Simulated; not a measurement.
# Simulated STM of Nb2NOF MXene, 2 layers, AB

Wanted: filled- and empty-state images of Nb2NOF MXene, 2 layers, AB.

Program: an electronic-structure code. Level of theory: plane-wave DFT, LDA, built-in PAW, in the first sound run; inputs show where later runs differ. Results are calculated unless marked as measured.

Report form: the programs' logs are mostly left out.

### Step 1. The starting structure

The cell holds 10 atoms: 2 F, 4 Nb, 2 N and 2 O. Cell: a = 3.079 Å, b = 3.079 Å, c = 55.154 Å, α = 90.0°, β = 90.0°, γ = 120.0°. Vacuum lies along c.

### Step 2. Relaxation

The starting cell is a guess, so the in-plane lattice and the atoms are relaxed first, with the slab cut off from its images along the normal.

File input.yaml:

```yaml
crystal:
  lattice:
    - [3.079076, 0.0, 0.0]
    - [-1.539538, 2.6665580362, 0.0]
    - [0.0, 0.0, 55.1537406866]
  atoms:
    - { symbol: F, position: [0.3333333333, 0.6666666667, 0.3907259912] }
    - { symbol: Nb, position: [0.6666666667, 0.3333333333, 0.409090243] }
    - { symbol: "N", position: [0.0, 0.0, 0.4311181479] }
    - { symbol: Nb, position: [0.3333333333, 0.6666666667, 0.4531460528] }
    - { symbol: O, position: [0.6666666667, 0.3333333333, 0.4746164089] }
    - { symbol: F, position: [0.6666666667, 0.3333333333, 0.5253835911] }
    - { symbol: Nb, position: [0.0, 0.0, 0.5437478428] }
    - { symbol: "N", position: [0.3333333333, 0.6666666667, 0.5657757477] }
    - { symbol: Nb, position: [0.6666666667, 0.3333333333, 0.5878036527] }
    - { symbol: O, position: [0.0, 0.0, 0.6092740088] }
  periodic: [true, true, false]
kpoints:
  mp_grid: { grid: [10, 10, 1] }
hamiltonian:
  xc: lda
scf:
  occupations: { method: fermi_dirac, width: 0.05 }
  convergence: { dr2_threshold: 1.0e-09 }
relax:
  f_tol: 0.015
  max_steps: 90
  cell: {}
output:
  write_potential: true
  write_density: true
  volumetric_format: npy
```

The run is started by

```sh
dft run input.yaml --threads 2 --pin off --max-ram 3072MiB --backend cpu --events-out ev --progress --plain --runs-dir out
```

It took 2.6 min on 2 threads of Intel Xeon Platinum 8488C (Sapphire Rapids), shared host; peak memory 0.88 GiB.

Relaxation path:

```tsv
step	energy less that of the first step (eV)	largest force component (eV/Å)	volume (Å³)
1	0.0000	6.5435	452.84
2	-2.0467	1.2085	462.77
3	-2.2289	0.5968	459.23
4	-2.2416	0.1513	461.29
5	-2.2436	0.0298	461.32
6	-2.2429	0.1114	461.38
7	-2.2438	0.0024	461.28
8*	-2.2549	0.0032	461.28
9	-2.2543	0.0084	461.79
10	-2.2544	0.0014	461.71
11*	-2.2549	0.0014	461.71
```

Relaxation steps marked * repeat the geometry before them on a plane-wave basis chosen anew for their cell, so energy and pressure can jump there. Relaxation step 6 was tried and not accepted.

Forces are held to the 6 operations that the run works with; a distortion that breaks them can't arise in this run.

```tsv
cell as run	before	after	change
a (Å)	3.079	3.109	+1.0 %
b (Å)	3.079	3.109	+1.0 %
```

The atoms that moved most (Å, along periodic axes as changes of fractional coordinates times the final cell, across vacuum about the mean position):

```tsv
atom	dx	dy	dz	length
Nb7	0.000	0.000	0.256	0.256
F1	0.000	0.000	-0.199	0.199
O5	0.000	0.000	-0.183	0.183
Nb2	0.000	0.000	0.151	0.151
N8	0.000	0.000	0.099	0.099
O10	0.000	0.000	-0.081	0.081
Nb9	0.000	0.000	0.079	0.079
F6	0.000	0.000	-0.076	0.076
```

This step gave:

| Item | Value |
| --- | --- |
| energy at zero smearing | -21224.9179 eV |

The lattice constant a goes from 3.079 to 3.109 Å.

### Step 3. Band densities for the images

This step: plane-wave DFT, LDA, built-in PAW; Tersoff-Hamann images.

In the Tersoff-Hamann model the current follows the density of the states between the Fermi level and the bias, at the tip's place. That density is a faint tail, so the mesh is dense, empty bands are added and converged tightly, and narrow windows give the spectrum.

The cell differs from the one that the last finished run ended in (c 55.154 → 29.172 Å).

File input.yaml:

```yaml
crystal:
  lattice:
    - [3.1090901428, 0.0, 0.0]
    - [-1.5545450714, 2.6925510463, 0.0]
    - [0.0, 0.0, 29.172068674]
  atoms:
    - { symbol: F, position: [0.3333333333, 0.6666666667, 0.2913746054] }
    - { symbol: Nb, position: [0.6666666667, 0.3333333333, 0.3380924666] }
    - { symbol: "N", position: [0.0, 0.0, 0.3741330142] }
    - { symbol: Nb, position: [0.3333333333, 0.6666666667, 0.4150447997] }
    - { symbol: O, position: [0.6666666667, 0.3333333333, 0.4505183152] }
    - { symbol: F, position: [0.6666666667, 0.3333333333, 0.5501897902] }
    - { symbol: Nb, position: [0.0, 0.0, 0.5962732581] }
    - { symbol: "N", position: [0.3333333333, 0.6666666667, 0.63254522] }
    - { symbol: Nb, position: [0.6666666667, 0.3333333333, 0.6735098902] }
    - { symbol: O, position: [0.0, 0.0, 0.7086253946] }
kpoints:
  mp_grid: { grid: [24, 24, 1] }
hamiltonian:
  xc: lda
scf:
  occupations: { method: fermi_dirac, width: 0.05 }
  convergence: { dr2_threshold: 1.0e-09 }
  n_extra_bands: 18
efield:
  axis: 3
  dipole_correction: true
  ramp_position: 0.97
  ramp_width: 0.06
output:
  band_densities:
    - { e_range: [-0.8, 0] }
    - { e_range: [-2.0, 0] }
    - { e_range: [-3.0, 0] }
    - { e_range: [0, 0.8] }
    - { e_range: [0, 2.0] }
    - { e_range: [0, 3.0] }
    - { e_range: [-3.0, -2.8] }
    - { e_range: [-2.8, -2.6] }
    - { e_range: [-2.6, -2.4] }
    - { e_range: [-2.4, -2.2] }
    - { e_range: [-2.2, -2.0] }
    - { e_range: [-2.0, -1.8] }
    - { e_range: [-1.8, -1.6] }
    - { e_range: [-1.6, -1.4] }
    - { e_range: [-1.4, -1.2] }
    - { e_range: [-1.2, -1.0] }
    - { e_range: [-1.0, -0.8] }
    - { e_range: [-0.8, -0.6] }
    - { e_range: [-0.6, -0.4] }
    - { e_range: [-0.4, -0.2] }
    - { e_range: [-0.2, 0.0] }
    - { e_range: [0.0, 0.2] }
    - { e_range: [0.2, 0.4] }
    - { e_range: [0.4, 0.6] }
    - { e_range: [0.6, 0.8] }
    - { e_range: [0.8, 1.0] }
    - { e_range: [1.0, 1.2] }
    - { e_range: [1.2, 1.4] }
    - { e_range: [1.4, 1.6] }
    - { e_range: [1.6, 1.8] }
    - { e_range: [1.8, 2.0] }
    - { e_range: [2.0, 2.2] }
    - { e_range: [2.2, 2.4] }
    - { e_range: [2.4, 2.6] }
    - { e_range: [2.6, 2.8] }
    - { e_range: [2.8, 3.0] }
  band_residual_tolerance: 0.0001
  dos: { projected: true, e_range: [-5, 4] }
  write_potential: true
  write_density: true
  volumetric_format: npy
basis:
  ecutwfc: "600 eV"
```

Run time: 95 s. Hardware: 2 threads; peak memory 1.8 GiB; 3.1 min of CPU time.

Numbers from this step:

- energy at zero smearing: -21224.9699 eV
- work function, upper face: 5.620 eV
- work function, lower face: 4.467 eV
- dipole along the normal: -0.05334 e·Å
- decay constant at -0.8 V: 1.333 Å⁻¹
- decay constant at -2 V: 1.431 Å⁻¹
- decay constant at -3 V: 1.505 Å⁻¹
- decay constant at +0.8 V: 1.536 Å⁻¹
- decay constant at +2 V: 1.108 Å⁻¹
- decay constant at +3 V: 1.004 Å⁻¹
- step between the vacuum levels: 1.153 eV

Tip height over the top atom over a1 and a2. Constant current at the density 4.935e-06 e/Å^3, sample bias +0.8 V.

Values in Å, 12 rows by 16 columns, each cell a mean:
```
2.59 2.58 2.55 2.51 2.46 2.42 2.39 2.37 2.37 2.40 2.44 2.48 2.52 2.56 2.58 2.60
2.57 2.54 2.48 2.42 2.34 2.27 2.22 2.22 2.25 2.32 2.40 2.47 2.52 2.56 2.58 2.58
2.53 2.48 2.39 2.29 2.17 2.05 2.00 2.07 2.17 2.30 2.40 2.48 2.53 2.56 2.57 2.56
2.49 2.41 2.30 2.16 1.98 1.84 1.88 2.05 2.21 2.35 2.44 2.51 2.55 2.57 2.57 2.54
2.45 2.37 2.24 2.09 1.94 1.91 2.02 2.19 2.32 2.43 2.50 2.55 2.58 2.58 2.56 2.53
2.44 2.36 2.24 2.15 2.10 2.14 2.24 2.35 2.44 2.52 2.56 2.59 2.60 2.59 2.56 2.52
2.45 2.38 2.31 2.28 2.28 2.33 2.40 2.47 2.53 2.58 2.61 2.62 2.62 2.60 2.56 2.52
2.47 2.44 2.41 2.40 2.42 2.46 2.50 2.55 2.59 2.62 2.63 2.63 2.62 2.60 2.56 2.52
2.51 2.50 2.49 2.50 2.51 2.54 2.56 2.59 2.61 2.62 2.63 2.63 2.61 2.59 2.56 2.54
2.55 2.55 2.55 2.56 2.56 2.57 2.58 2.59 2.60 2.61 2.60 2.60 2.59 2.58 2.57 2.56
2.59 2.59 2.58 2.58 2.57 2.56 2.56 2.56 2.56 2.56 2.56 2.56 2.56 2.57 2.57 2.58
2.60 2.59 2.58 2.56 2.54 2.51 2.50 2.49 2.48 2.49 2.50 2.52 2.54 2.56 2.58 2.59
```
Columns: a1 from 0 to 0.96; rows upwards: a2 from 0 to 0.96.

Tip height over the top atom over a1 and a2. Constant current at the density 4.759e-08 e/Å^3, sample bias +0.8 V.

Values in Å, 12 rows by 16 columns, each cell a mean:
```
4.05 4.04 4.03 4.00 3.98 3.95 3.94 3.93 3.93 3.94 3.96 3.99 4.01 4.03 4.05 4.05
4.04 4.02 3.99 3.95 3.91 3.87 3.85 3.84 3.86 3.90 3.94 3.98 4.01 4.03 4.05 4.05
4.02 3.99 3.94 3.88 3.83 3.78 3.76 3.78 3.83 3.89 3.94 3.99 4.02 4.04 4.05 4.04
3.99 3.95 3.89 3.82 3.76 3.72 3.73 3.78 3.84 3.91 3.97 4.01 4.04 4.05 4.05 4.03
3.98 3.92 3.86 3.79 3.74 3.74 3.77 3.84 3.90 3.96 4.01 4.04 4.06 4.06 4.05 4.02
3.97 3.92 3.86 3.82 3.80 3.81 3.86 3.92 3.97 4.02 4.05 4.07 4.08 4.07 4.05 4.02
3.97 3.93 3.89 3.88 3.88 3.90 3.94 3.99 4.02 4.06 4.08 4.09 4.09 4.07 4.05 4.02
3.99 3.96 3.95 3.94 3.95 3.98 4.01 4.04 4.06 4.08 4.09 4.10 4.09 4.07 4.05 4.02
4.01 4.00 3.99 4.00 4.01 4.03 4.05 4.07 4.08 4.09 4.09 4.09 4.08 4.07 4.05 4.03
4.03 4.03 4.03 4.03 4.04 4.05 4.06 4.07 4.07 4.08 4.08 4.07 4.07 4.06 4.05 4.04
4.05 4.05 4.05 4.05 4.05 4.05 4.04 4.04 4.04 4.04 4.05 4.05 4.05 4.05 4.05 4.05
4.06 4.05 4.05 4.04 4.03 4.01 4.00 4.00 3.99 4.00 4.00 4.02 4.03 4.04 4.05 4.05
```
Columns: a1 from 0 to 0.96; rows upwards: a2 from 0 to 0.96.

Tip height over the top atom over a1 and a2. Constant current at the density 6.882e-05 e/Å^3, sample bias -3 V.

Values in Å, 12 rows by 16 columns, each cell a mean:
```
2.68 2.66 2.63 2.59 2.53 2.47 2.41 2.38 2.39 2.43 2.49 2.55 2.60 2.64 2.67 2.68
2.64 2.62 2.58 2.53 2.47 2.42 2.38 2.37 2.40 2.46 2.51 2.57 2.61 2.64 2.66 2.66
2.58 2.55 2.51 2.46 2.41 2.37 2.36 2.37 2.41 2.46 2.51 2.55 2.59 2.61 2.61 2.61
2.50 2.47 2.43 2.40 2.36 2.35 2.35 2.37 2.40 2.45 2.48 2.52 2.54 2.55 2.54 2.53
2.42 2.40 2.38 2.36 2.36 2.35 2.36 2.37 2.39 2.42 2.44 2.46 2.47 2.47 2.46 2.45
2.38 2.38 2.38 2.39 2.39 2.39 2.38 2.38 2.37 2.37 2.38 2.38 2.38 2.38 2.38 2.38
2.40 2.42 2.44 2.45 2.45 2.44 2.42 2.39 2.36 2.34 2.32 2.32 2.32 2.33 2.35 2.37
2.48 2.50 2.52 2.52 2.51 2.48 2.45 2.40 2.36 2.31 2.29 2.29 2.31 2.34 2.39 2.43
2.56 2.58 2.59 2.58 2.56 2.52 2.47 2.41 2.35 2.31 2.29 2.31 2.36 2.41 2.47 2.52
2.63 2.64 2.64 2.62 2.58 2.54 2.48 2.41 2.36 2.32 2.33 2.37 2.43 2.50 2.56 2.60
2.67 2.67 2.66 2.63 2.59 2.53 2.47 2.40 2.36 2.35 2.39 2.45 2.51 2.57 2.62 2.65
2.69 2.68 2.66 2.62 2.57 2.51 2.45 2.39 2.37 2.39 2.44 2.51 2.57 2.62 2.66 2.68
```
Columns: a1 from 0 to 0.96; rows upwards: a2 from 0 to 0.96.

Tip height over the top atom over a1 and a2. Constant current at the density 6.741e-07 e/Å^3, sample bias -3 V.

Values in Å, 12 rows by 16 columns, each cell a mean:
```
4.07 4.06 4.05 4.03 4.01 4.00 3.98 3.97 3.98 3.99 4.00 4.02 4.04 4.05 4.06 4.07
4.05 4.04 4.03 4.02 4.00 3.99 3.98 3.98 3.98 3.99 4.01 4.03 4.04 4.05 4.06 4.06
4.03 4.02 4.01 4.00 3.99 3.98 3.97 3.98 3.98 4.00 4.01 4.02 4.03 4.04 4.04 4.04
4.00 4.00 3.99 3.98 3.98 3.97 3.97 3.98 3.98 3.99 4.00 4.01 4.01 4.01 4.01 4.01
3.98 3.98 3.98 3.98 3.97 3.97 3.97 3.98 3.98 3.98 3.98 3.99 3.99 3.99 3.99 3.99
3.97 3.98 3.98 3.98 3.98 3.98 3.98 3.97 3.97 3.97 3.96 3.96 3.96 3.96 3.96 3.97
3.98 3.98 3.99 3.99 3.99 3.99 3.98 3.97 3.96 3.95 3.95 3.94 3.94 3.95 3.96 3.97
4.00 4.01 4.01 4.01 4.01 4.00 3.99 3.97 3.96 3.94 3.94 3.93 3.94 3.95 3.97 3.98
4.02 4.03 4.03 4.03 4.02 4.01 3.99 3.97 3.95 3.94 3.94 3.94 3.95 3.97 3.99 4.01
4.05 4.05 4.05 4.04 4.03 4.01 3.99 3.97 3.96 3.95 3.95 3.96 3.98 4.00 4.02 4.03
4.06 4.06 4.06 4.05 4.03 4.01 3.99 3.97 3.96 3.96 3.97 3.98 4.00 4.02 4.04 4.06
4.07 4.07 4.06 4.04 4.03 4.00 3.99 3.97 3.97 3.97 3.99 4.01 4.03 4.04 4.06 4.07
```
Columns: a1 from 0 to 0.96; rows upwards: a2 from 0 to 0.96.

Density over a1 and a2. Constant height 4 Å over the top atom, sample bias +3 V.

Ten even steps from '0' (1.25 × 1e-5 e/Å³) to '9' (1.28 × 1e-5 e/Å³):
```
9998765321100011235678999
9987654321000012345678999
8876543210000012345678899
7765432100000012345677888
6654321100000112345667777
5543211000000112345566666
4332110000000112334555555
3221000000000012233444443
2110000000000011223333332
1100000000000011222222222
1000000000000011111111111
0000000000000000111111100
0000011100000000000000000
1111111111110000000000000
1122222221110000000000001
2233333322211000000000112
3344444332211000000001122
4555555433211000000011233
5666665543211000000112345
6777766543211000001123456
7888776543211000011234567
8998876543211000112345678
9999876543210000123456789
9999876532210001223567899
9998765432110011234567899
```
Columns: a1 from 0 to 0.96; rows upwards: a2 from 0 to 0.96.

The local density of states 4 A over the top atom by energy, zero at the Fermi level; values in e/(Å³ eV):

```tsv
energy (eV)	mean over the cell	over O (atom 10)	over Nb (atom 9)	over N (atom 8)
-2.90	0	0	0	0
-2.70	0	0	0	0
-2.30	5.0e-7	7.2e-7	3.1e-7	4.9e-7
-2.10	4.2e-7	5.3e-7	3.4e-7	4.0e-7
-1.70	2.2e-7	2.7e-7	1.9e-7	2.0e-7
-1.50	4.1e-8	6.1e-8	3.1e-8	3.2e-8
-1.10	7.7e-8	9.3e-8	7.5e-8	6.3e-8
-0.90	7.8e-8	1.1e-7	7.1e-8	5.7e-8
-0.50	7.8e-7	8.7e-7	7.4e-7	7.5e-7
-0.30	1.2e-7	1.4e-7	1.2e-7	9.2e-8
-0.10	6.7e-8	9.5e-8	6.7e-8	4.1e-8
0.30	3.7e-8	5.3e-8	4.4e-8	1.3e-8
0.50	6.7e-8	7.9e-8	9.6e-8	2.7e-8
0.90	1.6e-7	1.0e-7	2.5e-7	1.3e-7
1.10	4.2e-7	2.4e-7	5.9e-7	4.4e-7
1.50	5.5e-7	3.8e-7	8.4e-7	4.5e-7
1.70	1.6e-6	1.8e-6	1.5e-6	1.6e-6
2.10	4.4e-6	4.8e-6	4.2e-6	4.3e-6
2.30	8.9e-6	8.8e-6	8.7e-6	9.0e-6
2.70	1.4e-5	1.4e-5	1.4e-5	1.4e-5
2.90	1.4e-5	1.4e-5	1.4e-5	1.4e-5
```

States from -2 to 0 eV. Table of planar mean of the window's density by height over the top atom:

```tsv
height over the top atom (Å)	planar mean of the window's density (e/Å³)
1.50	7.2e-4
1.75	3.3e-4
2.00	1.6e-4
2.25	7.3e-5
2.50	3.5e-5
2.75	1.7e-5
3.00	7.9e-6
3.25	3.8e-6
3.50	1.8e-6
3.75	9.0e-7
4.00	4.4e-7
4.25	2.1e-7
4.50	1.1e-7
4.75	5.2e-8
5.00	2.6e-8
5.25	1.3e-8
5.50	6.5e-9
5.75	3.3e-9
6.00	1.7e-9
6.25	8.4e-10
6.50	4.3e-10
6.75	2.2e-10
```

Projected DOS per atom over height of the atomic layer and energy from the Fermi level. Layers: F Nb N Nb O F Nb N Nb O from below.

Ten even steps from '_' (0.00 states/eV) to '@' (3.42 states/eV), each cell a mean:
```
__..________..______
__--__..____--__..__
__==__..____--__..__
__==__==____==__==__
__##..%%..__##..%%..
__--__==____--__==__
__**..**____++..**__
__--__--____--__::__
__..__..____..__..__
__..________..______
__::__..____::__..__
__..________..______
__..__..____..__..__
__..__..____..__..__
__::__..____::__..__
__::__....__::__....
____________________
____________________
____________________
____________________
____..__==____..__**
____....%%____....@@
```
Columns: height of the atomic layer (Å) from 8.5 to 20.7 (not evenly spaced); rows upwards: energy from the Fermi level (eV) from -4.97 to 3.92.

Band density in the ca plane at fractional y = 0.333, with atoms of Nb and O and F within 0.2 Å of it.

Ten steps, logarithmic in the rise over the least value, from '0' (0.00 Å⁻³) to '9' (0.16 Å⁻³), each cell a mean:
```
00000000000000001356887654443332100122224665
00000000000000002479888865325665211247742455
00000000000000012589999975336886311268961345
00000000000000002478898865324664210246633455
00000000000000001246887654443222100012225665
00000000000000001124665443565310000001357765
00000000000000001124554432676420000001467875
00000000000000000125665544565310000001356765
```
Columns run along c (16.0 Å, from fractional 0.08 to 0.63 of the cell), rows up along a (3.1 Å). Atoms in or near the plane, at fractional coordinates: Nb at (0.34, 0.67), O at (0.45, 0.67), F at (0.55, 0.67).

Band density in the ca plane at fractional y = 0.333, with atoms of Nb and O and F within 0.2 Å of it.

Ten steps, logarithmic in the rise over the least value, from '0' (0.00 Å⁻³) to '9' (0.29 Å⁻³), each cell a mean:
```
98776654444310113334677667787642100000000000
99976534788531147873466678888753100000000000
99986436999631258994356678888863100000000000
99876534777521136762466678888753100000000000
98766654443210012324677666786542100000000000
76655677532100001246887665554322100000000000
65543577642100001357986665543212110000000000
77655676532100001246887665665332100000000000
```
Columns run along c (16.0 Å, from fractional 0.34 to 0.89 of the cell), rows up along a (3.1 Å). Atoms in or near the plane, at fractional coordinates: O at (0.45, 0.67), F at (0.55, 0.67), Nb at (0.67, 0.67).

(Part 1 of 2 ends here.)

[Logs are printed without paths, hosts, clocks, repeated set-up lines and the standing remarks that a program may print on its own settings, such as how far it seeks lower states.]

[Hosts, paths, dates, database ids (printed as entryN), source tags and the programs' standing remarks are cut or masked in the printed files.]
